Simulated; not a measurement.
## BeCl2 (model cell, started as fluorite): a soft mode frozen in

Which phase does BeCl2 (model cell, started as fluorite) fall into along its unstable mode, and how much energy does it gain?

Method: DFT PBEsol, scalar-relativistic, plane waves, PAW; PAW set soft_1.

The structure was built from a prototype and need not be the compound's stable phase.

### 1. The starting structure

The structure is cubic, space group Fm-3m (No. 225). Conventional cell: a = 5.921 Å, b = 5.921 Å, c = 5.921 Å, α = 90.00°, β = 90.00°, γ = 90.00°. Nearest to Be lie 8 Cl at 2.56 Å. Nearest to Cl lie 4 Be at 2.56 Å. Farther neighbours and most contacts between anions are not listed.

### 2. Response at finite wavevector

The cell comes from relaxations at this level that are not shown. Stability and thermal properties need the whole zone. Linear response on a 4×4×4 q mesh gives force constants as far as a supercell of that size would, and the tensors from the zone-centre run are typed in so that the long-range dipole term is interpolated apart.

File input.yaml:

```yaml
crystal:
  lattice:
    - [0.0, 2.960324773, 2.960324773]
    - [2.960324773, 0.0, 2.960324773]
    - [2.960324773, 2.960324773, 0.0]
  atoms:
    - { symbol: Be, position: [0.0, 0.0, 0.0] }
    - { symbol: Cl, position: [0.25, 0.25, 0.25] }
    - { symbol: Cl, position: [0.75, 0.75, 0.75] }
kpoints:
  mp_grid: { grid: [8, 8, 8] }
hamiltonian:
  xc: pbesol
  pseudopotentials: { kind: paw, paw: { folder: soft_1 }, xc_functional: pbe }
scf:
  occupations: { method: fixed }
output:
  eigenvalues: true
phonons:
  method: dfpt
  qmesh: [4, 4, 4]
  temperatures: { t_max: 1000, t_step: 50 }
  qpath:
    path:
      - [[0.0, 0.0, 0.0], [0.5, 0.0, 0.5], [0.625, 0.25, 0.625]]
      - [[0.375, 0.375, 0.75], [0.0, 0.0, 0.0], [0.5, 0.5, 0.5], [0.5, 0.25, 0.75], [0.5, 0.0, 0.5]]
    npoints: 10
  non_analytic_term:
    high_frequency_dielectric_tensor: [[4.5976, 0.0, 0.0], [0.0, 4.5976, 0.0], [0.0, 0.0, 4.5976]]
    born_effective_charges:
      - { species: Be, tensor: [[2.9149, 0.0, 0.0], [0.0, 2.9149, 0.0], [0.0, 0.0, 2.9149]] }
      - { species: Cl, tensor: [[-1.4575, 0.0, 0.0], [0.0, -1.4575, 0.0], [0.0, 0.0, -1.4575]] }
      - { species: Cl, tensor: [[-1.4575, 0.0, 0.0], [0.0, -1.4575, 0.0], [0.0, 0.0, -1.4575]] }
    source: "zone-centre run at this cell"
```

On the command line:

```sh
> dft run input.yaml --threads 4 --pin off --max-ram 10240MiB --backend cpu --events-out ev --progress --plain --runs-dir out
```

Numbers of over 12 decimals in the logs are rounded to 6 here.

The program printed:

```text
Warning: phonons: the dynamical matrix that this run interpolates holds no multipole term above the dipole-dipole one, and a site of this crystal is no centre of inversion, so its interpolated transverse optical and acoustic branches and sound speeds can stay off near Gamma, and the density of states and the thermodynamics with them. What a run solves at a wave vector of phonons.qpoints, Gamma apart, where the deck admits one, is free of this, and under fd what a larger phonons.supercell samples
Engine: dft, x86_64-unknown-linux-gnu
Pseudopotentials: kind: paw
Pseudopotential: Be, paw, valence charge 2, recommended cutoff 420 eV (normal), soft_1/Be.paw
Pseudopotential: Cl, paw, valence charge 7, recommended cutoff 420 eV (normal), soft_1/Cl.paw
Functional definition: PBEsol
  exchange = pbesol_x
  correlation = pbesol_c
Crystal: 3 atoms, lattice volume = 51.886 Å³
Basis set: ecut = 420 eV, 965 PW (Γ), exchange–correlation on 60×60×60 points (8 copies of the dense FFT grid, shifted against one another)
Bands: 12, of which v1, the nominal top of the filled ones, is band 8 counted from 1 (7 counted from 0)
Symmetry: 48 space group operations
k-points: 29 of 512
Non-local potential: Be, projectors of the file, l = 0: 2, l = 1: 2, l = 2: 1
Non-local potential: Cl, projectors of the file, l = 0: 2, l = 1: 2, l = 2: 1
PAW form: soft (Blöchl's): semilocal exchange-correlation on the pseudo side does not see the compensation charge
PAW frozen core: Be, regenerated for the run's functional, and the local potential with it (the file was generated under x = pbe(κ = 0.804, μ = 0.219515), c = pbe(β = 0.066725))
PAW frozen core: Cl, regenerated for the run's functional, and the local potential with it (the file was generated under x = pbe(κ = 0.804, μ = 0.219515), c = pbe(β = 0.066725))
PAW one-centre angular grid: Be, 110 points (default); XC on 64 Gauss nodes
PAW one-centre angular grid: Cl, 110 points (default); XC on 64 Gauss nodes
Initial density: superposition of atomic densities (chi_scale 0.1, normalization cell, long waves kept (reshape's long-wave potential 0.00 eV rms))
Initial wavefunctions: pseudopotential atomic-orbital guess
Functional: x = pbesol(κ = 0.804, μ = 0.123457), c = pbesol(β = 0.046)
SCF iter   1: F=—  HF=-2213.327184 eV  |F-HF|=—  |Δ(HF+E_count)|=         —  Δρ=2.76e-2  dr2=5.98e-1  ethr=3.10e-3  ⟨swp⟩=5.3  Hψ=2081  notcnv=0  defer=24
preconditioner: auto → none  [insulator: Δε(μ)=2.437 eV  Ē_g=11.608 eV  n_scr=14 (ndim 8)  ℏωp=20.6 eV  f_vac=0.003  ε∞_Penn≈4.2]
SCF iter   2: F=—  HF=-2213.160932 eV  |F-HF|=—  |Δ(HF+E_count)|=   1.66e-1  Δρ=1.17e-2  dr2=4.49e-2  ethr=3.10e-3  ⟨swp⟩=2.8  Hψ=854  notcnv=0  defer=43
SCF iter   3: F=—  HF=-2213.155064 eV  |F-HF|=—  |Δ(HF+E_count)|=   5.87e-3  Δρ=4.81e-3  dr2=7.97e-3  ethr=2.81e-4  ⟨swp⟩=2.9  Hψ=599  notcnv=0  defer=51
SCF iter   4: F=—  HF=-2213.155139 eV  |F-HF|=—  |Δ(HF+E_count)|=   7.48e-5  Δρ=9.87e-4  dr2=3.68e-4  ethr=4.98e-5  ⟨swp⟩=2.0  Hψ=417  notcnv=0  defer=51
SCF iter   5: F=—  HF=-2213.155217 eV  |F-HF|=—  |Δ(HF+E_count)|=   7.82e-5  Δρ=1.00e-4  dr2=2.47e-6  ethr=2.30e-6  ⟨swp⟩=3.0  Hψ=642  notcnv=0  defer=52
SCF iter   6: F=—  HF=-2213.155224 eV  |F-HF|=—  |Δ(HF+E_count)|=   7.37e-6  Δρ=2.53e-5  dr2=2.06e-7  ethr=1.55e-8  ⟨swp⟩=2.3  Hψ=553  notcnv=0
SCF iter   7: F=—  HF=-2213.155219 eV  |F-HF|=—  |Δ(HF+E_count)|=   5.70e-6  Δρ=8.63e-6  dr2=1.62e-8  ethr=1.29e-9  ⟨swp⟩=1.8  Hψ=483  notcnv=0
SCF iter   8: F=—  HF=-2213.155219 eV  |F-HF|=—  |Δ(HF+E_count)|=   4.23e-9  Δρ=2.98e-7  dr2=2.14e-11  ethr=1.01e-10  ⟨swp⟩=1.6  Hψ=451  notcnv=0
SCF iter   9: F=-2213.155219 eV  HF=-2213.155219 eV  |F-HF|=4.55e-13  |Δ(HF+E_count)|=  7.28e-11  Δρ=1.12e-7  dr2=2.90e-12  ethr=1.00e-12  ⟨swp⟩=7.5  Hψ=2118  notcnv=0
SCF 1 converged in 9 iterations: F = -2213.155219 eV  dr2 = 2.90e-12
  greatest PAW one-centre occupation: 0.909 electrons in one spin orbital (limit 2), on the Cl atom at site 2 (counted from 0), in its partial waves of l = 0
NSCF: frozen V_eff on 29 k-points
NSCF: frozen V_eff on 59 k-points
DFPT response loops at q = (0, 0, 0) (fractional): preconditioner auto → none (the input reference at scf.mixing.eps_inf says where Resta's filter doesn't serve); β = 0.50; Broyden in place of MSR1
NSCF: frozen V_eff on 576 k-points
DFPT response loops at q = (0, 0, 0.25) (fractional): mixed as the last ones told, above
NSCF: frozen V_eff on 300 k-points
DFPT response loops at q = (0, 0, -0.5) (fractional): preconditioner auto → Resta (q_TF=auto, 2.243 Å⁻¹)  ε∞=5.6 (no band partly filled); β = 1.00, the filter's whole step (`scf.mixing.beta` (0.50) is not read by the response loops at its default; to damp them type it under 1.00, their step now; it binds the ground state too); Broyden in place of MSR1
NSCF: frozen V_eff on 328 k-points
DFPT response loops at q = (0, 0.25, 0.25) (fractional): preconditioner auto → none (the input reference at scf.mixing.eps_inf says where Resta's filter doesn't serve); β = 0.50; Broyden in place of MSR1
NSCF: frozen V_eff on 1024 k-points
DFPT response loops at q = (0, 0.25, -0.5) (fractional): preconditioner auto → Resta (q_TF=auto, 2.243 Å⁻¹)  ε∞=5.6 (no band partly filled); β = 1.00, the filter's whole step (`scf.mixing.beta` (0.50) is not read by the response loops at its default; to damp them type it under 1.00, their step now; it binds the ground state too); Broyden in place of MSR1
NSCF: frozen V_eff on 576 k-points
DFPT response loops at q = (0, 0.25, -0.25) (fractional): mixed as the last ones told, above
NSCF: frozen V_eff on 190 k-points
DFPT response loops at q = (0, -0.5, -0.5) (fractional): mixed as the last ones told, above
NSCF: frozen V_eff on 328 k-points
DFPT response loops at q = (0.25, -0.5, -0.25) (fractional): mixed as the last ones told, above
SCF converged after 9 iterations
Free energy (F): -2213.155219 eV
Harris-Foulkes:  -2213.155219 eV  (|F-HF|=4.55e-13)
Internal energy: -2213.155219 eV  (E = F + TS)
E sigma→0 (E₀):  -2213.155219 eV
Fermi energy:    5.029420 eV
--- Per-component energies (eV) ---
  E_band       = -17.191855
  E_kinetic    = 322.571150
  E_local      = -408.778625  (includes V_loc(G=0)·N_el)
  E_nonlocal   = 66.370954
  E_hartree    = 130.555463
  E_xc         = -231.725889
  E_vxc        = -251.308996  (∫ρ·V_xc dr)
  E_paw        = -1339.142650  (= ΣΔE_a)
  E_vpaw       = -7.157497  (= ΣTr[D̂ρ^β])
  E_aug_tail   = 0.000248  (compensation charges beyond the density's cutoff)
  E_ewald      = -753.172265
  E_core_change = 0.166396  (= ΣΔE_core)
  E_smearing   = -0.000000  (= −TS)
  E_closure    = -0.000000  (closes the sum)
  Σ components = -2213.155219   (vs F -2213.155219, Δ=0.00e0)
--- Band table (eV; the first three rows and the last of 29) ---
  k-point 0: bands = [... 4 lower, 1.1868, 3.4621, 3.4621, 3.4621, 6.9798, 8.4281, 8.4281, 8.4281]
  k-point 1: bands = [... 4 lower, 1.1977, 3.0875, 3.2820, 3.2820, 7.5430, 8.6726, 8.6726, 8.6805]
  k-point 2: bands = [... 4 lower, 1.2542, 2.4016, 2.8438, 2.8438, 8.3687, 9.3563, 9.3563, 9.7560]
  k-point 28: bands = [... 4 lower, 1.7273, 1.7273, 4.6729, 4.7847, 8.2719, 10.2668, 11.3863, 11.3863]
--- Phonons (Γ-DFPT): 2 representative perturbations + reference (Σ response iterations 6) ---
  ASR residual: 8.246e-5 → 0.000e0 eV/Å²; symmetrization residual: 1.242e-7 eV/Å²
  ASR residual per site (eV/Å²): 7.22e-5 8.25e-5 8.25e-5
  Γ frequencies (cm⁻¹): -291.76 -291.76 -291.76 0.00 0.00 0.00 219.28 219.28 219.28
--- Phonons (arbitrary-q DFPT): 8 irreducible q on the 4×4×4 mesh ---
  q = [0.0000, 0.0000, 0.0000] (star 1, of the zone-centre solve; hermiticity 6.60e-8, symmetrization 1.50e-13): -291.76 -291.76 -291.76 -0.00 0.00 0.00 219.28 219.28 219.28
  q = [0.0000, 0.0000, 0.2500] (star 8, 2 solved perturbations on 288 of 512 k-point pairs; hermiticity 6.16e-8, symmetrization 2.72e-13): -310.46 -310.46 -123.29 107.46 107.46 195.14 216.82 216.82 320.77
  q = [0.0000, 0.0000, -0.5000] (star 4, 2 solved perturbations on 150 of 512 k-point pairs; hermiticity 5.41e-8, symmetrization 3.50e-13): -326.71 -326.71 -221.96 166.56 166.56 193.12 200.97 200.97 292.03
  q = [0.0000, 0.2500, 0.2500] (star 6, 4 solved perturbations in 528 linear systems a pass and spin channel, the states on 164 of 512 k-point pairs; hermiticity 1.64e-7, symmetrization 2.07e-14): -323.62 -323.62 -131.08 -131.08 -54.13 227.84 263.30 263.30 381.90
  q = [0.0000, 0.2500, -0.5000] (star 24, 4 solved perturbations in 1600 linear systems a pass and spin channel, the states on 512 of 512 k-point pairs; hermiticity 4.53e-8, symmetrization 1.13e-13): -330.11 -308.21 -209.68 -170.25 -118.27 236.56 264.21 273.74 301.52
  q = [0.0000, 0.2500, -0.2500] (star 12, 4 solved perturbations in 904 linear systems a pass and spin channel, the states on 288 of 512 k-point pairs; hermiticity 4.41e-8, symmetrization 1.43e-13): -316.68 -311.32 -182.46 -140.36 112.48 198.19 220.13 246.90 303.59
  q = [0.0000, -0.5000, -0.5000] (star 3, 4 solved perturbations in 308 linear systems a pass and spin channel, the states on 95 of 512 k-point pairs; hermiticity 5.66e-8, symmetrization 7.10e-14): -333.81 -333.81 -271.46 -197.88 -197.88 286.23 286.23 311.55 383.43
  q = [0.2500, -0.5000, -0.2500] (star 6, 4 solved perturbations in 502 linear systems a pass and spin channel, the states on 164 of 512 k-point pairs; hermiticity 7.99e-8, symmetrization 4.95e-14): -328.64 -236.04 -228.92 -225.76 -225.76 237.15 237.15 295.52 305.48
  sum rule: each row above includes the acoustic sum rule's correction from the zone centre's row sums; it moved no ω² by more than (1.48 cm⁻¹)²
  mesh force constants: q→R imaginary residual 1.98e-17; ASR residual 8.246e-5 → 0.000e0 eV/Å²; symmetrization residual 6.661e-15 eV/Å²
  interpolated dispersion: 63 rows × 9 modes
  density of states and harmonic sums: on the 20×20×20 q-mesh, interpolated from the force constants of a 4×4×4 supercell (with the dipole–dipole term of supplied tensors)
  largest difference from the sums on the solved wave vectors: F 2.28e-2 eV, S 2.85e-5 and C_V 7.93e-6 eV/K
  zero-point energy: 0.068550 eV/cell   skipped modes (ω ≤ 0): 1105, of them read as no rigid motion or as one in doubt: 1102 (4.387e0 modes/cell left out, lowest -333.96 cm⁻¹)   left out of the sums: 4.87e-1 of the cell's modes: C_V's classical limit lies that fraction below 3 k_B per atom; for a crystal, a wire or a layer, F and S can be off by more, and a phonons.interpolated_qmesh denser along its periods is the remedy for the sampling
```

Run time: 41 s. Hardware: 4 threads of Intel Xeon Platinum 8488C (Sapphire Rapids), shared host; peak memory 1.1 GiB.

Numbers from this step:

```yaml
gap_on_the_k_mesh: 1.900 eV
volume_per_atom: 17.30 Å³
sum_rule_residual_before_enforcement: 8.25e-5 eV/Å²
lowest_frequency_on_the_path: -334.0 cm⁻¹
point_group: m-3m
highest_frequency_on_the_path_or_at_a_solved_wavevector: 383.4 cm⁻¹
highest_optical_mode_at_the_zone_centre_no_lo_to_term: 219.3 cm⁻¹
lowest_optical_zone_centre_mode: -291.8 cm⁻¹
lowest_mode_on_the_q_mesh_acoustic_modes_at_gamma_apart: -333.8 cm⁻¹
```

Frequencies (cm⁻¹) solved at each irreducible wavevector; negative means imaginary. Frequencies by wavevector, by row:

```csv
q in reciprocal lattice units,star,mode 1,mode 2,mode 3,mode 4,mode 5,mode 6,mode 7,mode 8,mode 9
0 0 0,1,-291.8,-291.8,-291.8,0,0,0,219.3,219.3,219.3
0 0 0.25,8,-310.5,-310.5,-123.3,107.5,107.5,195.1,216.8,216.8,320.8
0 0 -0.5,4,-326.7,-326.7,-222,166.6,166.6,193.1,201,201,292
0 0.25 0.25,6,-323.6,-323.6,-131.1,-131.1,-54.1,227.8,263.3,263.3,381.9
0 0.25 -0.5,24,-330.1,-308.2,-209.7,-170.2,-118.3,236.6,264.2,273.7,301.5
0 0.25 -0.25,12,-316.7,-311.3,-182.5,-140.4,112.5,198.2,220.1,246.9,303.6
0 -0.5 -0.5,3,-333.8,-333.8,-271.5,-197.9,-197.9,286.2,286.2,311.6,383.4
0.25 -0.5 -0.25,6,-328.6,-236,-228.9,-225.8,-225.8,237.2,237.2,295.5,305.5
```

Interpolated from a 4×4×4 q mesh, with the LO-TO term (at Γ the limit along the path; where Γ stands inside the path, tables give the limit on arrival). The phonon branches at the labelled points (cm⁻¹):

```csv
point,branch 1,branch 2,branch 3,branch 4,branch 5,branch 6,branch 7,branch 8,branch 9
Γ,-292,-292,0,0,0,219,219,219,366
halfway,-324,-324,-131,-131,-54,228,263,263,382
X,-334,-334,-272,-198,-198,286,286,312,383
halfway,-334,-321,-265,-201,-185,282,283,311,344
U,-333,-284,-248,-228,-147,262,270,274,308
jump to K,-333,-284,-248,-228,-147,262,270,274,308
halfway,-327,-299,-142,-36,166,180,203,236,318
Γ,-292,-292,0,0,0,219,219,219,366
halfway,-310,-310,-123,108,108,195,217,217,321
L,-327,-327,-222,167,167,193,201,201,292
halfway,-329,-298,-238,-114,-103,209,237,271,295
W,-329,-236,-229,-226,-226,237,237,296,306
halfway,-333,-307,-259,-207,-177,267,290,310,311
X,-334,-334,-272,-198,-198,286,286,312,383
```

The phonon branches as a text plot (rows in cm⁻¹):

```
    368 |**************             ******                     **
    339 |              *         ***      **                  *
    309 |         ***************           ****      ***********
    279 |       ************                    *********   *****
    249 |   *****         *******                   **********
    219 |***   *           ***** ***************  *******
    189 |  * **              *******       ***********
    159 |   *                   **             ****
    129 |    **                *  **         **    *
     99 |  *                 **            **       *
     70 | *                         *     *
     40 |                        *****   *
     10 |*                           ****
    -20 | *                 *        *  *
    -50 |  *   *                *   *    **          *
    -80 |   *                     **       *
   -110 |    **            *   * *          *         *
   -140 |      **         *     *                      *
   -170 |        *      **   ***             **         *   ***
   -199 |        ********   ***                *         * * ****
   -229 |         **     ***                    *************
   -259 |           ********                            *  ******
   -289 |**              ** *   ***********           **    **
   -319 |  **************************      **********************
         Γ           X  U|K            Γ         L        W     X
```

Symmetry leaves 8 wavevectors to solve. The lowest mode among them, the acoustic zeros apart, lies at q = (0, -0.5, -0.5) and is imaginary, 333.8i cm⁻¹, so the energy falls along it.

### 3. The mode frozen in, largest atomic shift 0 Å

The mode followed lies at q = (0, 0.25, -0.5) with frequency 330.1i cm⁻¹, one of the unstable modes though not the softest. At small amplitude the distorted cell has space group no. 15 by a symmetry search on the positions. The undistorted cell that holds it gives the zero of energy on the same k mesh.

System of this step: BeCl2 (model cell, started as fluorite). The structure is cubic, space group Fm-3m (No. 225). Conventional cell: a = 5.921 Å, b = 5.921 Å, c = 5.921 Å, α = 90.00°, β = 90.00°, γ = 90.00°. Nearest to Be lie 8 Cl at 2.56 Å. Nearest to Cl lie 4 Be at 2.56 Å. Farther neighbours and most contacts between anions are not listed.

File input.yaml:

```yaml
crystal:
  lattice:
    - [0.0, -2.960324773, -2.960324773]
    - [5.920649546, 2.960324773, -2.960324773]
    - [2.960324773, -5.920649546, 2.960324773]
  atoms:
    - { symbol: Be, position: [0.5, 0.5, 0.0] }
    - { symbol: Be, position: [0.25, 0.25, 0.5] }
    - { symbol: Be, position: [0.0, 0.0, 0.0] }
    - { symbol: Be, position: [0.75, 0.75, 0.5] }
    - { symbol: Cl, position: [0.1875, 0.9375, 0.625] }
    - { symbol: Cl, position: [0.9375, 0.6875, 0.125] }
    - { symbol: Cl, position: [0.6875, 0.4375, 0.625] }
    - { symbol: Cl, position: [0.4375, 0.1875, 0.125] }
    - { symbol: Cl, position: [0.0625, 0.3125, 0.875] }
    - { symbol: Cl, position: [0.8125, 0.0625, 0.375] }
    - { symbol: Cl, position: [0.5625, 0.8125, 0.875] }
    - { symbol: Cl, position: [0.3125, 0.5625, 0.375] }
kpoints:
  mp_grid: { grid: [6, 4, 6] }
hamiltonian:
  xc: pbesol
  pseudopotentials: { kind: paw, paw: { folder: soft_1 }, xc_functional: pbe }
scf:
  occupations: { method: gaussian, width: 0.02 }
output:
  forces: true
  stress: true
  eigenvalues: true
```

The program printed:

```text
[...]
Crystal: 12 atoms, lattice volume = 207.543 Å³
Basis set: ecut = 420 eV, 4001 PW (Γ), exchange–correlation on 60×100×100 points (8 copies of the dense FFT grid, shifted against one another)
Bands: 44, of which v1, the nominal top of the filled ones, is band 32 counted from 1 (31 counted from 0)
Symmetry: 16 space group operations
[...]
k-points: 47 of 144
[...]
k-point 0: bands = [... 28 lower, 3.6074, 3.6074, 4.0709, 4.0709, 6.9798, 8.0585, 8.0585, 8.4281, ... 5 higher]
  k-point 1: bands = [... 28 lower, 3.3961, 3.8363, 4.0569, 4.5938, 7.2571, 7.4773, 8.5317, 8.5375, ... 5 higher]
  k-point 2: bands = [... 28 lower, 3.1548, 4.2859, 4.3525, 4.9195, 7.0728, 7.8509, 8.7704, 8.8579, ... 5 higher]
  k-point 46: bands = [... 28 lower, 4.2859, 4.3525, 4.5938, 4.9195, 7.0728, 7.4773, 8.6573, 9.0713, ... 5 higher]
[key lines of the parts left out:]
SCF converged after 7 iterations
Free energy (F): -8852.620848 eV
Fermi energy:    5.979394 eV
P = ⅓ Tr σ = -0.0090 GPa (-0.090 kbar)
```

Run time: 4.6 s. Hardware: 4 threads; peak memory 0.83 GiB; 17 s of CPU time.

This step gave:

```
pressure                         : -0.009028 GPa
energy from the undistorted cell : 0 meV/atom
```

At this level the gap is 1.90 eV on the k-mesh of the self-consistent run, which can miss the band edges.

(Continued in part 2 of 3.)

[Logs are printed without paths, hosts, clocks, repeated set-up lines and the standing remarks that a program may print on its own settings, such as how far it seeks lower states.]

[Hosts, paths, dates, database ids (printed as entryN), source tags and the programs' standing remarks are cut or masked in the printed files.]
